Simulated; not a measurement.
## BAs (honeycomb monolayer): band gap by G0W0 on PBE

Aim: the quasiparticle gap of BAs (honeycomb monolayer), starting from PBE.

Calculated with an electronic-structure code; PBE, then G0W0 on it, plane waves, PAW.

### 1. Set-up

The cell holds 2 atoms: 1 B and 1 As. Its edges and angles: a = 3.384 Å, b = 3.384 Å, c = 23.200 Å, α = 90.0°, β = 90.0°, γ = 120.0°. Vacuum lies along c.

The structure was relaxed with PBE. The runs that relaxed it are not among those shown. The default PAW set here is soft_2. Its files were made with PBE. The Coulomb interaction is cut off across the vacuum.

### 2. Bands along the symmetry lines

Levels along a band path and on the mesh show where this functional puts the band edges.

This step: DFT, PBE, plane waves, PAW.

Input file input.yaml:

```yaml
crystal:
  lattice:
    - [3.3844929256, 0.0, 0.0]
    - [-1.6922464628, 2.9310568525, 0.0]
    - [0.0, 0.0, 23.2]
  atoms:
    - { symbol: B, position: [0.3333333333, 0.6666666667, 0.4998895178] }
    - { symbol: As, position: [0.6666666667, 0.3333333333, 0.5001104822] }
  periodic: [true, true, false]
kpoints:
  mp_grid: { grid: [6, 6, 1] }
  band_path:
    path:
      - [0, 0, 0]
      - [0.5, 0, 0]
      - [0.3333333333333, 0.3333333333333, 0]
      - [0, 0, 0]
    npoints: 10
hamiltonian:
  xc: pbe
scf:
  occupations: { method: fermi_dirac, width: 0.02 }
  n_extra_bands: 4
output:
  eigenvalues: true
  write_density: true
  write_potential: true
  elf: true
  volumetric_format: npy
```

Command:

```sh
$ dft run input.yaml --threads 3 --pin off --max-ram 92160MiB --backend cuda --events-out ev --progress --plain --runs-dir out --devices 1 --max-vram 13GiB  # rebuilt from the run's record
```

Numbers of over 12 decimals in the logs are rounded to 6 here.

Output:

```text
scf.n_extra_bands = 4 over 9 filled bands (N_el = 18.0): the run solves 13 bands
GPUs: using 1 of 1 available (devices: 1).
Engine: dft, x86_64-unknown-linux-gnu
Pseudopotentials: kind: paw
Pseudopotential: B, paw, valence charge 3, recommended cutoff 420 eV (normal), B.paw
Pseudopotential: As, paw, valence charge 15, recommended cutoff 420 eV (normal), As.paw
Functional definition: PBE
  parameter kappa = 0.804
  parameter beta = 0.066725
  exchange = pbe_x(kappa = kappa, mu = beta*pi^2/3)
  correlation = pbe_c(beta = beta)
device memory: the entry about to start is reckoned to put 2.3 GiB on a device that reports 48.4 GiB free (of which the cap on the GPU budget leaves the run 13.0 GiB)
GPU FFT provider: cuFFT
GPU libraries: cuBLAS 13.8.2, cuFFT 12.4.0, cuSOLVER 12.3.4
Crystal: 2 atoms, lattice volume = 230.147 Å³
Basis set: ecut = 420 eV, 4517 PW (Γ)
Bands: 13, of which v1, the nominal top of the filled ones, is band 9 counted from 1 (8 counted from 0)
Symmetry: 6 space group operations
Space group: P3m1 (ITA 156), of the structure as read, at distance tolerance 6.1e-5 Å
k-points: 7 of 36 (time reversal used)
Non-local potential: B, projectors of the file, l = 0: 2, l = 1: 2, l = 2: 1
Non-local potential: As, projectors of the file, l = 0: 2, l = 1: 2, l = 2: 3, l = 3: 1
PAW form: soft (Blöchl's): semilocal exchange-correlation on the pseudo side does not see the compensation charge
PAW one-centre angular grid: B, 110 points (default); XC on 64 Gauss nodes
PAW one-centre angular grid: As, 590 points (default); XC on 64 Gauss nodes
Initial density: superposition of atomic densities (neutral atoms: chi_scale 0, normalization atom), corrected by the library's trained network
Initial wavefunctions: pseudopotential atomic-orbital guess
GPU buffer pool allocated for 92160 grid points (all kernels)
GPU transforms: local potential and band sums: pruned to the plane-wave sphere, on 24×24×160
Functional: x = pbe(κ = 0.804, μ = 0.219515), c = pbe(β = 0.066725)
SCF iter   1: F=—  HF=-5011.327697 eV  |F-HF|=—  |Δ(HF+E_count)|=         —  Δρ=7.76e-4  dr2=1.09e-3  ethr=1.77e-3  ⟨swp⟩=9.4  Hψ=719  notcnv=0
preconditioner: auto → none  [insulator: Δε(μ)=0.726 eV  Ē_g=10.943 eV  σ=0.020 eV  W_gap=1.00  n_scr=12 (ndim 8)  ℏωp=6.9 eV  f_vac=0.805  D(μ)=0.00/eV (n_scr^D=0)  ε∞_Penn≈1.4]
SCF iter   2: F=—  HF=-5011.328821 eV  |F-HF|=—  |Δ(HF+E_count)|=   1.12e-3  Δρ=3.20e-4  dr2=1.79e-4  ethr=6.06e-6  ⟨swp⟩=4.6  Hψ=314  notcnv=0
SCF iter   3: F=—  HF=-5011.329522 eV  |F-HF|=—  |Δ(HF+E_count)|=   7.01e-4  Δρ=1.32e-4  dr2=3.89e-5  ethr=9.96e-7  ⟨swp⟩=3.3  Hψ=171  notcnv=0
SCF iter   4: F=—  HF=-5011.329648 eV  |F-HF|=—  |Δ(HF+E_count)|=   1.26e-4  Δρ=1.62e-5  dr2=5.66e-7  ethr=2.16e-7  ⟨swp⟩=3.7  Hψ=209  notcnv=0
SCF iter   5: F=—  HF=-5011.329648 eV  |F-HF|=—  |Δ(HF+E_count)|=   1.30e-7  Δρ=6.31e-6  dr2=1.08e-7  ethr=3.15e-9  ⟨swp⟩=2.9  Hψ=199  notcnv=0
SCF iter   6: F=—  HF=-5011.329648 eV  |F-HF|=—  |Δ(HF+E_count)|=   9.76e-8  Δρ=3.17e-6  dr2=1.26e-7  ethr=5.56e-10  ⟨swp⟩=7.3  Hψ=366  notcnv=0
iter 7 met the thresholds in force, and the SCF goes on: an eigenvalue changes by 10.28 meV, over its tolerance of 10.00 meV (output.eigenvalues, Limitations)
SCF iter   7: F=-5011.329648 eV  HF=-5011.329648 eV  |F-HF|=2.29e-8  |Δ(HF+E_count)|=   5.25e-8  Δρ=1.31e-6  dr2=4.05e-9  ethr=5.56e-10  ⟨swp⟩=3.1  Hψ=309  notcnv=0
SCF iter   8: F=-5011.329648 eV  HF=-5011.329648 eV  |F-HF|=2.18e-9  |Δ(HF+E_count)|=   2.64e-8  Δρ=2.63e-7  dr2=1.13e-10  ethr=2.25e-11  ⟨swp⟩=3.4  Hψ=399  notcnv=0
SCF 1 converged in 8 iterations: F = -5011.329648 eV  dr2 = 1.13e-10
  greatest PAW one-centre occupation: 0.999 electrons in one spin orbital (limit 2), on the As atom at site 1 (counted from 0), in its partial waves of l = 2
device memory: the entry about to start is reckoned to put 1.1 GiB on a device that reports 48.6 GiB free (of which the cap on the GPU budget leaves the run 13.0 GiB)
NSCF: frozen V_eff on 31 k-points, pencils in batches of 32, up to order 60
WARN: The output density's exchange-correlation potential varies sharply where the density is thin. Do not read a vacuum level from v_tot or v_xc, or from such a field of the output density. On a cell that repeats whose density bears no net charge and no dipole along the vacuum's axis use v_es (v_loc + v_h of the components); under efield.dipole_correction with no amplitude use v_es + v_field, which holds any externa [...]
SCF converged after 8 iterations
an eigenvalue changed by more than its tolerance at an iteration that met the thresholds in force, so the SCF went on 1 time: the last check found none over its tolerance
Free energy (F): -5011.329648 eV
Harris-Foulkes:  -5011.329648 eV  (|F-HF|=2.18e-9)
Internal energy: -5011.329648 eV  (E = F + TS)
E sigma→0 (E₀):  -5011.329648 eV
Fermi energy:    -4.531093 eV
--- Per-component energies (eV) ---
  E_band       = -491.629319
  E_kinetic    = 149.298295
  E_local      = -17214.817377  (includes V_loc(G=0)·N_el)
  E_nonlocal   = -657.570604
  E_hartree    = 8559.767900
  E_xc         = -109.689388
  E_vxc        = -115.218052  (∫ρ·V_xc dr)
  E_paw        = -1915.182017  (= ΣΔE_a)
  E_vpaw       = 227.142203  (= ΣTr[D̂ρ^β])
  E_aug_tail   = 0.000004  (compensation charges beyond the density's cutoff)
  E_ewald      = 6176.863540
  E_smearing   = -0.000000  (= −TS)
  E_closure    = 0.000000  (closes the sum)
  Σ components = -5011.329648   (vs F -5011.329648, Δ=0.00e0)
--- Band table (eV; the first three rows and the last of 7) ---
  k-point 0: bands = [... 5 lower, -18.7268, -8.8248, -6.4474, -6.4474, -1.3037 (-1.3038°), -1.1152 (-1.1153°), -0.2589, -0.0926]
  k-point 1: bands = [... 5 lower, -18.3464, -8.4583, -8.3931, -7.1421, -1.2674 (-1.2674°), -0.7775 (-0.7777°), 0.2000, 0.9800]
  k-point 2: bands = [... 5 lower, -17.2868, -11.4522, -8.1194, -7.1683, -2.0915, -1.6149, 0.6112, 1.6443]
  k-point 6: bands = [... 5 lower, -15.8380, -12.8044, -10.8916, -4.9014, -4.1607, 1.5103, 1.6895, 3.5662]
  ° read free of the cell's end (the report's vacuum.weakly_bound_levels)
```

Elapsed: 7.4 s, on 1 × NVIDIA H100 80GB HBM3 (shared by 6 runs) with 3 threads of AMD EPYC 7R13 (Zen 3), shared host; peak memory 0.97 GiB.

Reading the cycles: dr2 is the Hartree energy of the density residual (eV), the measure of convergence; HF is the Harris–Foulkes estimate of the energy, which meets the free energy F at convergence.

This step gave:

* filled bands: 9
* gap: 0.7407 eV
* valence top at: K
* conduction bottom at: K
* least direct gap: 0.7407 eV
* cell height: 23.2 Å
* thickness between outer atoms: 0.005126 Å
* ionisation potential (top face): 4.900 eV
* electron affinity (top face): 4.159 eV

Over mesh and path the gap is 0.741 eV, direct, at k = (0.333, 0.333, 0.000). The program's warnings for this run: xc potential rough in thin density.

The electronic bands at the labelled points (eV, zero at the top of the highest nominally filled band):

```tsv
point	band 6	band 7	band 8	band 9	band 10	band 11	band 12	band 13
Γ	-13.83	-3.92	-1.55	-1.55	3.60	3.79	4.64	4.81
halfway	-12.98	-5.10	-2.97	-2.77	3.19	4.67	4.71	5.74
M	-11.43	-8.22	-3.60	-1.04	1.44	2.48	7.48	8.08
halfway	-11.23	-8.05	-4.88	-0.72	1.30	4.42	7.35	7.72
K	-10.94	-7.90	-5.99	0.00	0.74	6.41	6.59	8.47
halfway	-12.72	-5.49	-3.66	-2.66	4.16	4.59	5.06	5.99
Γ	-13.83	-3.92	-1.55	-1.55	3.60	3.79	4.64	4.81
```

The electronic bands as a text plot (rows in eV, shown from -8.0 to 4.8 only):

```
    4.5 |+++    ++++               +                +++++    ++++
    4.0 |+++++++    ++            +                 ++   ++++++++
    3.5 |+++  ++++              ++                ++         ++++
    2.9 |         ++++++       +
    2.4 |               +++++++                +++
    1.9 |                 ++                 ++
    1.3 |                   ++++++++++
    0.8 |                             +++++++
    0.3 |
   -0.3 |                            ********
   -0.8 |                   *********        **
   -1.3 |*                **                   ***              *
   -1.9 | ****        ****                        **       *****
   -2.4 |   ******  **                              **   ****
   -2.9 |         ****                                ***
   -3.5 |     ****    *********                     **   ****
   -4.0 |*****  **             ***                           ****
   -4.5 |                         *               **  ***
   -5.1 |         **               **          ***
   -5.6 |                            ***   ****     **
   -6.1 |           **                  ***       **
   -6.7 |             **
   -7.2 |                                      ***
   -7.7 |               **          ***********
         Γ                   M           K                      Γ
```

ELF in the ca plane at fractional y = 0.333, with atoms of As within 0.2 Å of it. It is the smooth field of the valence electrons, not physical close to the nuclei.

Ten even steps from '0' (0.00) to '9' (0.70), each cell a mean:
```
00000000000000001368999998641000000000000000
00000000000000013689964689963100000000000000
00000000000000014799842389974200000000000000
00000000000000013699853489974100000000000000
00000000000000002579987899852000000000000000
00000000000000001247999997521000000000000000
00000000000000000124688864210000000000000000
00000000000000000013567653200000000000000000
00000000000000000135899986310000000000000000
```
Columns run along c (16.0 Å, from fractional 0.16 to 0.84 of the cell), rows up along a (3.4 Å). Atoms in or near the plane, at fractional coordinates: As at (0.50, 0.67).

Valence density in the ca plane at fractional y = 0.333, with atoms of As within 0.2 Å of it. It is the smooth field of the valence electrons, not physical close to the nuclei.

Ten steps, logarithmic in the rise over the least value, from '0' (0 e/Å³) to '9' (24 e/Å³), each cell a mean:
```
00000000000000000001123321000000000000000000
00000000000000000001367631000000000000000000
00000000000000000001489841000000000000000000
00000000000000000001379731000000000000000000
00000000000000000001245421000000000000000000
00000000000000000000122210000000000000000000
00000000000000000000111110000000000000000000
00000000000000000000111110000000000000000000
00000000000000000000112110000000000000000000
```
Columns run along c (16.0 Å, from fractional 0.16 to 0.84 of the cell), rows up along a (3.4 Å). Atoms in or near the plane, at fractional coordinates: As at (0.50, 0.67).

### 3. One-shot GW

G0W0 replaces the xc potential by a self-energy built once from the orbitals of the start. Levels are corrected in the window of bands that the input names, at points of the mesh.

This step: G0W0 on PBE, plane waves, PAW.

input.yaml, the sections that differ from step 2:

```yaml
kpoints:
  mp_grid: { grid: [9, 9, 1] }
scf:
  occupations: { method: fixed }
  convergence: { dr2_threshold: 1.0e-10 }
gw:
  n_empty_bands: 602
  ecut_chi: 110.0
  qp_bands: [v2, c2]
  qp_kpoints: band_edges
  screening: { model: contour_deformation }
# crystal, hamiltonian: as in step 2
# output: removed
```

Output:

```text
GPUs: using 1 of 1 available (devices: 1).
[...]
GPU FFT provider: cuFFT
GPU libraries: cuBLAS 13.8.2, cuFFT 12.4.0, cuSOLVER 12.3.4
Crystal: 2 atoms, lattice volume = 230.147 Å³
Basis set: ecut = 420 eV, 4517 PW (Γ)
Bands: 13, of which v1, the nominal top of the filled ones, is band 9 counted from 1 (8 counted from 0)
Symmetry: 6 space group operations
[...]
k-points: 12 of 81 (time reversal used)
[...]
GPU buffer pool allocated for 92160 grid points (all kernels)
[...]
SCF iter   1: F=—  HF=-5011.340178 eV  |F-HF|=—  |Δ(HF+E_count)|=         —  Δρ=1.01e-3  dr2=2.32e-3  ethr=1.77e-3  ⟨swp⟩=5.8  Hψ=906  notcnv=0  defer=18
[...]
SCF iter   9: F=-5011.342156 eV  HF=-5011.342156 eV  |F-HF|=1.25e-10  |Δ(HF+E_count)|=   1.59e-9  Δρ=8.75e-8  dr2=1.32e-11  ethr=1.00e-12  ⟨swp⟩=12.1  Hψ=862  notcnv=0
SCF 1 converged in 9 iterations: F = -5011.342156 eV  dr2 = 1.32e-11
[...]
NSCF: frozen V_eff on 12 k-points, pencils in batches of 32, up to order 52
the band table was solved once the SCF had ended and its energy, with any forces and stress, was formed, with the checks that follow a solve (1462 applications of the Hamiltonian). They found nothing against the state; the energy, forces and stress were not computed again (output.eigenvalues in the input reference)
[...]
NSCF: frozen V_eff on 12 k-points
G₀W₀ screening: q 1/12
[... further progress lines ...]
[...]
SCF converged after 9 iterations
Free energy (F): -5011.342156 eV
[...]
Internal energy: -5011.342156 eV  (E = F + TS)
E sigma→0 (E₀):  -5011.342156 eV
Fermi energy:    -4.907758 eV
[...]
--- Band table (eV; the first three rows and the last of 12) ---
  k-point 0: bands = [... 5 lower, -18.7276, -8.8245, -6.4438, -6.4438, -1.3015 (-1.3016°), -1.1142 (-1.1144°), -0.2574, -0.0907]
  k-point 1: bands = [... 5 lower, -18.5575, -8.6316, -7.4928, -6.7968, -1.1062 (-1.1063°), -0.9680 (-0.9681°), -0.0495, 0.4697]
  k-point 2: bands = [... 5 lower, -18.0589, -9.4847, -8.0637, -7.5001, -1.5590, -0.4180 (-0.4182°), 0.2075, 0.6560]
  k-point 11: bands = [... 5 lower, -15.8423, -12.7984, -10.8890, -4.9078, -4.1524, 1.5113, 1.6951, 3.5690]
  ° read free of the cell's end (the report's vacuum.weakly_bound_levels)
--- G₀W₀: contour deformation, 7 samples at zero and on the imaginary axis and 3 off it, 81 q-points, 602 empty bands' worth ---
  eigenvalues of the whole cell's RPA ε∞ on this k-mesh (on a slab, of 1 + 4πα/V) = 1.1102, 5.8963, 5.8963; static W/v taken at q = 0 is 0.412721
  gw.qp_kpoints: band_edges: 8 of 12 stored k-points solved, in 1 pass; an edge of the gap read off the rows below is read off those points alone
    valence top: of the k-points left out ik 7 came nearest to being solved in a further pass, in band 9 (counted from 1, as in the quasiparticle table): it holds the edge there only if its correction is more favourable than any solved in that band by at least 1.597 eV; those differ by 0.097 eV
    conduction bottom: of the k-points left out ik 7 came nearest to being solved in a further pass, in band 10 (counted from 1, as in the quasiparticle table): it holds the edge there only if its correction is more favourable than any solved in that band by at least 1.593 eV; those differ by 0.269 eV
  `?` marks the rows in doubt; gw_qp.tsv's column doubts and the gw_qp event give each row's grounds
    ik  band        ε_KS         Σx   Σc(E_QP)       V_xc       Z   E_QP_lin       E_QP  E_QP is
     0     8     -6.4438   -17.5613     1.7363   -15.3155  0.6363    -7.0195    -6.9534  root
     0     9     -6.4438   -17.5613     1.7363   -15.3155  0.6363    -7.0195    -6.9534  root
     0    10     -1.3015    -4.2525    -3.1441    -7.5375  0.6755    -1.1579    -1.1608  root
     0    11     -1.1142    -7.6877    -4.1687   -12.2338  0.6447    -0.7067    -0.7369  root
     1     8     -7.4928   -17.7719     2.1121   -15.1865  0.6034    -8.0366    -7.9662  root
     1     9     -6.7968   -17.4810     1.8494   -15.1226  0.6302    -7.3729    -7.3059  root
     1    10     -1.1062    -5.2797    -3.5240    -9.0231  0.6586    -0.8785    -0.8868  root
     1    11     -0.9680    -5.5614    -3.5964    -9.4389  0.6627    -0.6719    -0.6868  root
     2     8     -8.0637   -14.2591     2.7299   -11.1328  0.5370    -8.5010    -8.4601  root ?
     2     9     -7.5001   -17.4515     2.1241   -14.8189  0.6168    -8.0790    -8.0086  root
     2    10     -1.5590    -8.7758    -4.5506   -13.7366  0.6294    -1.1104    -1.1489  root
     2    11     -0.4180    -1.4032    -2.3940    -3.7818  0.7061    -0.4333    -0.4334  root
     3     8     -8.1162   -17.4980     2.3803   -14.6047  0.6086    -8.7023    -8.6293  root
     3     9     -7.1684   -13.8511     2.0652   -11.3739  0.5581    -7.6321    -7.5805  root ?
     3    10     -2.0888    -8.6734    -4.3724   -13.4335  0.6371    -1.6690    -1.7011  root
     3    11     -1.6125    -7.1051    -4.5793   -11.8405  0.5844    -1.4767    -1.4565  root ?
     4     8     -8.4557   -17.5379     2.5208   -14.4990  0.6054    -9.0473    -8.9738  root
     4     9     -6.1693   -13.5183     1.2713   -11.7997  0.6063    -6.6651    -6.6166  root
     4    10     -3.1664    -7.4848    -3.5835   -11.2359  0.6227    -2.9942    -2.9988  root
     4    11     -2.3807    -8.6664    -4.2876   -13.3308  0.6404    -1.9745    -2.0040  root
     8     8     -9.1790   -17.4252     2.7973   -14.1341  0.5848    -9.7386    -9.6728  root ?
     8     9     -5.7995   -13.4282     0.9849   -12.0013  0.6164    -6.2854    -6.2415  root
     8    10     -3.5097    -7.6554    -3.3774   -11.1926  0.6290    -3.3459    -3.3499  root
     8    11     -1.4448    -8.6108    -4.6041   -13.5736  0.6114    -1.0521    -1.0861  root
    10     8    -10.2688   -17.2621     3.2852   -13.5135  0.5357   -10.7493   -10.7323  root ?
    10     9     -5.6276   -13.1349     0.7322   -11.9789  0.6188    -6.0917    -6.0515  root
    10    10     -3.4633    -8.1306    -3.3361   -11.6259  0.6214    -3.3000    -3.3041  root
    10    11      0.5702    -8.0295    -5.3867   -13.7981  0.6156     1.0144     0.9522  root
    11     8    -10.8890   -17.0813     3.5656   -13.0831  0.5450   -11.3768   -11.3216  root ?
    11     9     -4.9078   -13.4672     0.3209   -12.7283  0.6369    -5.3637    -5.3258  root
    11    10     -4.1524    -7.9116    -3.0034   -11.0684  0.6292    -3.9956    -3.9990  root
    11    11      1.5113    -3.2744    -3.8068    -7.1550  0.6800     1.5856     1.5851  root
```

The job ended after 55 s (1 × NVIDIA H100 80GB HBM3 (shared by 6 runs) with 3 threads; peak memory 2.6 GiB; 98 s of CPU time).

Numbers from this step:

| Quantity | Value |
| --- | --- |
| bands summed | 611 |
| plane waves in the screening matrix | 573 |
| q-points in the mesh | 81 |
| G0W0 gap over the corrected points | 1.327 eV |
| k of the valence top | 0.3333, 0.3333, 0 |
| k of the conduction bottom | 0.3333, 0.3333, 0 |
| starting gap on the mesh | 0.7554 eV |
| Z at the valence top | 0.6369 |
| Z at the conduction bottom | 0.6292 |
| least direct G0W0 gap over the corrected points | 1.327 eV |

Over 8 of 12 irreducible mesh points the G0W0 gap is 1.327 eV, direct, at k = (0.333, 0.333, 0.000). The PBE gap of this run on the mesh is 0.755 eV. The two states that bound the G0W0 gap lie that far apart at the start, so the correction of the gap is 1.327 − 0.755 = +0.572 eV. The start of this run differs from the step before in mesh (6×6×1 and 9×9×1). The program marks 6 of the 32 corrected levels as in doubt (Z under floor), neither edge state among them.

Labels follow the order of the start: v1 is the top filled band, c1 the lowest empty one; levels that stay degenerate share a row, the window can cut a multiplet, doubted levels are not marked in this list, bands outside the window were not corrected, and the list may be a part of the corrected levels. The levels before and after the correction (eV, zero at the valence-band top of each column):

```tsv
	conduction bottom	valence top
Kohn-Sham	0.76	0.00
G0W0	1.33	0.00
```

```tsv
	level	occupation	energy (eV)
Kohn-Sham	(0.333 0.333 0) v2	2	-5.981
Kohn-Sham	(0.333 0.333 0) v1	2	0.000
Kohn-Sham	(0.333 0.333 0) c1	0	0.755
Kohn-Sham	(0.333 0.333 0) c2	0	6.419
G0W0	(0.333 0.333 0) v2	2	-5.996
G0W0	(0.333 0.333 0) v1	2	0.000
G0W0	(0.333 0.333 0) c1	0	1.327
G0W0	(0.333 0.333 0) c2	0	6.911
```

The parts of the quasiparticle energy for the two states that bound the G0W0 gap, in eV on the run's own scale (QP = start + Σx + Σc − Vxc, with Σc at the quasiparticle energy):

```tsv
edge	k	band	start	Σx	Σc	Vxc	Z	QP
valence top	(0.333, 0.333, 0.000)	9	−4.908	−13.467	0.321	−12.728	0.637	−5.326
conduction bottom	(0.333, 0.333, 0.000)	10	−4.152	−7.912	−3.003	−11.068	0.629	−3.999
```

(Continued in part 2 of 2.)

[Paths, hosts, dates, memory and timing lines, banners, echoed tables and standing remarks are left out of the program output.]

[Logs are printed without paths, hosts, clocks, repeated set-up lines and the standing remarks that a program may print on its own settings, such as how far it seeks lower states.]

[Runs of the session that timed out or met a known fault of the program may be left out.]

[Cells called generated may have been cut or substituted from an entry of the Crystallography Open Database or the Materials Project.]

[Hosts, paths, dates, database ids (printed as entryN), source tags and the programs' standing remarks are cut or masked in the printed files.]
